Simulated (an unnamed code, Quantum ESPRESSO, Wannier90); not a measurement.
# Ballistic channels from Wannier functions: zigzag Li chain, bond 2.95 Å, width 1.2 Å, part 6 of 6

How many channels does the wire offer, and does a small Wannier basis get them right? The wire: zigzag Li chain, bond 2.95 Å, width 1.2 Å.

Quantum ESPRESSO 7.5 and Wannier90 3.1.0; plane-wave DFT, PBE, GBRV ultrasoft pseudopotentials; cross-check by the unnamed code with PAW datasets.

So far. Step 6 (Wannier functions and transport, with num_wann = 2): The frozen window can't hold more states than there are functions: narrow it or add projections. Step 9 (Wannier functions and transport): Bands and channels are those of the Wannier model: bands that were not projected, and all outside the frozen window, are missing or only approximate.

### 13. Cross-check with the unnamed code

As a check, the same structure is run in the unnamed code.

Level of this step: plane-wave DFT, PBE, unnamed-code PAW (unnamed code).

Contents of input.yaml:

```yaml
crystal:
  lattice:
    - [9.0, 0.0, 0.0]
    - [0.0, 8.0, 0.0]
    - [0.0, 0.0, 5.3898051913]
  atoms:
    - { symbol: Li, position: [-0.0666666667, 0.0, 0.0] }
    - { symbol: Li, position: [0.0666666667, 0.0, 0.5] }
kpoints:
  mp_grid: { grid: [1, 1, 12] }
hamiltonian:
  xc: pbe
scf:
  occupations: { method: fermi_dirac, width: 0.05 }
  convergence: { dr2_threshold: 1.0e-08 }
output:
  transmission:
    leads: [[0, 0]]
    e_range: [-4.0, 2.0]
    de: 0.05
    kmesh: [1, 1]
    reduced_basis: true
```

The run is started by

```sh
$ dft run input.yaml --threads 4 --pin off --max-ram 12288MiB --backend cpu --events-out ev --progress --plain --runs-dir out
```

Numbers of over 12 decimals in the logs are rounded to 6 here.

The program printed:

```text
Engine: dft, x86_64-unknown-linux-gnu
Pseudopotentials: kind: paw
Pseudopotential: Li, paw, valence charge 3, recommended cutoff 420 eV (normal), Li.paw
Functional definition: PBE
  parameter kappa = 0.804
  parameter beta = 0.066725
  exchange = pbe_x(kappa = kappa, mu = beta*pi^2/3)
  correlation = pbe_c(beta = beta)
Crystal: 2 atoms, lattice volume = 388.066 Å³
Basis set: ecut = 420 eV, 7535 PW (Γ)
Bands: 7, of which v1, the nominal top of the filled ones, is band 3 counted from 1 (2 counted from 0)
Symmetry: 8 space group operations
Space group: Pmma (ITA 51), of the structure as read, at distance tolerance 7.3e-5 Å
k-points: 7 of 12
Non-local potential: Li, projectors of the file, l = 0: 3, l = 1: 2, l = 2: 1
PAW form: soft (Blöchl's): semilocal exchange-correlation on the pseudo side does not see the compensation charge
PAW one-centre angular grid: Li, 110 points (default); XC on 64 Gauss nodes
Initial density: superposition of atomic densities (neutral atoms: chi_scale 0, normalization atom), corrected by the library's trained network
Initial wavefunctions: pseudopotential atomic-orbital guess
Functional: x = pbe(κ = 0.804, μ = 0.219515), c = pbe(β = 0.066725)
SCF iter   1: F=—  HF=-407.474576 eV  |F-HF|=—  |Δ(HF+E_count)|=         —  Δρ=3.94e-4  dr2=3.63e-3  ethr=1.77e-3  ⟨swp⟩=5.9  Hψ=420  notcnv=0
preconditioner: auto → LDOS  [insulator: Δε(μ)=0.336 eV  Ē_g=2.408 eV  σ=0.050 eV  W_gap=0.50  n_scr=14 (ndim 8)  ℏωp=2.7 eV  f_vac=0.506  D(μ)=1.69/eV (n_scr^D=4)  ε∞_Penn≈2.2  β→1.0]
SCF iter   2: F=—  HF=-407.475044 eV  |F-HF|=—  |Δ(HF+E_count)|=   4.68e-4  Δρ=8.77e-5  dr2=8.30e-5  ethr=6.06e-5  ⟨swp⟩=2.1  Hψ=141  notcnv=0
SCF iter   3: F=—  HF=-407.475244 eV  |F-HF|=—  |Δ(HF+E_count)|=   2.01e-4  Δρ=2.07e-5  dr2=6.85e-6  ethr=1.38e-6  ⟨swp⟩=2.0  Hψ=83  notcnv=0
SCF iter   4: F=—  HF=-407.475251 eV  |F-HF|=—  |Δ(HF+E_count)|=   7.09e-6  Δρ=6.16e-6  dr2=5.72e-7  ethr=1.14e-7  ⟨swp⟩=2.0  Hψ=57  notcnv=0
SCF iter   5: F=—  HF=-407.475251 eV  |F-HF|=—  |Δ(HF+E_count)|=   1.05e-7  Δρ=1.87e-6  dr2=3.04e-8  ethr=9.54e-9  ⟨swp⟩=2.0  Hψ=57  notcnv=0
SCF iter   6: F=-407.475252 eV  HF=-407.475252 eV  |F-HF|=3.52e-9  |Δ(HF+E_count)|=   4.98e-8  Δρ=3.76e-7  dr2=6.72e-10  ethr=1.67e-10  ⟨swp⟩=3.7  Hψ=182  notcnv=0
SCF 1 converged in 6 iterations: F = -407.475252 eV  dr2 = 6.72e-10
  greatest PAW one-centre occupation: 1.000 electrons in one spin orbital (limit 2), on the Li atom at site 1 (counted from 0), in its partial waves of l = 0
transmission: 7 of 42 steps passed
transmission: 14 of 42 steps passed
[...]
transmission: 42 of 42 steps passed
SCF converged after 6 iterations
Free energy (F): -407.475252 eV
Harris-Foulkes:  -407.475252 eV  (|F-HF|=3.52e-9)
Internal energy: -407.463202 eV  (E = F + TS)
E sigma→0 (E₀):  -407.469227 eV
Entropy (-TS):   -0.012050 eV (-6.025 meV/atom)
Fermi energy:    -2.566636 eV
--- Per-component energies (eV) ---
  E_band       = -208.773799
  E_kinetic    = 39.389255
  E_local      = -439.734980  (includes V_loc(G=0)·N_el)
  E_nonlocal   = -66.591941
  E_hartree    = 152.783702
  E_xc         = -17.440472
  E_vxc        = -22.354352  (∫ρ·V_xc dr)
  E_paw        = -41.909282  (= ΣΔE_a)
  E_vpaw       = -25.049312  (= ΣTr[D̂ρ^β])
  E_aug_tail   = 0.000027  (compensation charges beyond the density's cutoff)
  E_ewald      = -33.959510
  E_smearing   = -0.012050  (= −TS)
  E_closure    = -0.000000  (closes the sum)
  Σ components = -407.475252   (vs F -407.475252, Δ=0.00e0)
--- Band table (eV; the first three rows and the last of 7) ---
  k-point 0: bands = ["-50.5943", "-50.5859", "-3.5387", "-1.2923", "-1.1029", "-0.5903", "-0.1471"]
  k-point 1: bands = ["-50.5941", "-50.5860", "-3.5111", "-1.2683", "-1.0682", "-0.7143", "-0.1204"]
  k-point 2: bands = ["-50.5937", "-50.5864", "-3.4283", "-1.2357", "-0.9721", "-0.9642", "-0.0441"]
  k-point 6: bands = ["-50.5901", "-50.5901", "-2.5670", "-2.5670", "-0.2298", "-0.2298", "0.1271"]
--- Transmission ---
  basis      : 629 plane waves across, 7 finite elements along
  points     : 1, standing for a mesh of 1 x 1
  energies   : 121 from -4.000000 to 2.000000 eV about the Fermi level, 0.050000 eV apart; the leads are filled to 0.000000 eV, and channels, transmission and decay are at 0.000000 eV
  crystal 0  : Li2, at the sites [0, 0], period 5.3898 Å: whole cells are its period
    offset         : up to 0.0000 Å between an atom of the period and one for which it stands
    channels       : 1.000000e0 a spin
    conductance    : none, the energies end too early or step too widely for 300 K: set another output.transmission.e_range or a lower de, or, where they end at an eighth of basis.ecutwfc, a higher one
```

Wall time 14 s (4 threads of Intel Xeon at 2.60GHz (Ice Lake), shared host); peak memory 0.61 GiB.

Numbers from this step:

* free energy: -407.4753 eV
* energy at zero smearing: -407.4692 eV
* smearing term TS: 0.01205 eV
* Fermi energy: -2.567 eV
* symmetry operations: 8
* lead channels at the Fermi level, one spin: 1

Per spin. Table of open channels by energy, zero at the Fermi level:

| energy (eV) | open channels |
| --- | --- |
| -1.000 | 0 |
| -0.800 | 1 |
| -0.600 | 1 |
| -0.400 | 1 |
| -0.200 | 1 |
| 0.000 | 1 |
| 0.200 | 1 |
| 0.400 | 1 |
| 0.600 | 1 |
| 0.800 | 1 |
| 1.000 | 1 |
| 1.200 | 1 |
| 1.400 | 0 |
| 1.600 | 3 |
| 1.800 | 3 |
| 2.000 | 2 |

### 14. A check by hand

1 channel × 77.48 µS = 77 µS, a two-terminal resistance of 12.906/1 = 12.91 kΩ whatever the wire's length, as long as nothing scatters.

### 15. Results

```yaml
open_channels_at_the_fermi_level_per_spin: 1
total_spread: 19.3 Å²
gauge_invariant_spread: 16.7 Å²
largest_band_misfit_in_the_frozen_window: 0.0302 eV
channels_at_the_fermi_level_by_dft: 1
```

What this shows: The wire offers 1 channel per spin at the Fermi level. Between -4 and 1.5 eV the channel count from Wannier functions equals that from the unnamed code's layer matching at 100 % of the energies; outside the frozen window the Wannier bands are not held to the plane-wave ones. Each plane-wave level in the frozen window has a Wannier level within 0.04 eV; this test doesn't see extra bands that a model may add. The wire is perfect, so the conductance only counts bands: each channel, with its partner of the other spin, carries G₀ = 2e²/h. It was run without spin polarisation, which was not tested.

[Logs are printed without paths, hosts, clocks, repeated set-up lines and the standing remarks that a program may print on its own settings, such as how far it seeks lower states.]

[Hosts, paths, dates, database ids (printed as entryN), source tags and the programs' standing remarks are cut or masked in the printed files.]

[Maps of the electrostatic potential energy from the unnamed code leave out the sawtooth potential of an applied field or a dipole correction, so their vacuum need not be flat; planar profiles and work functions include it.]
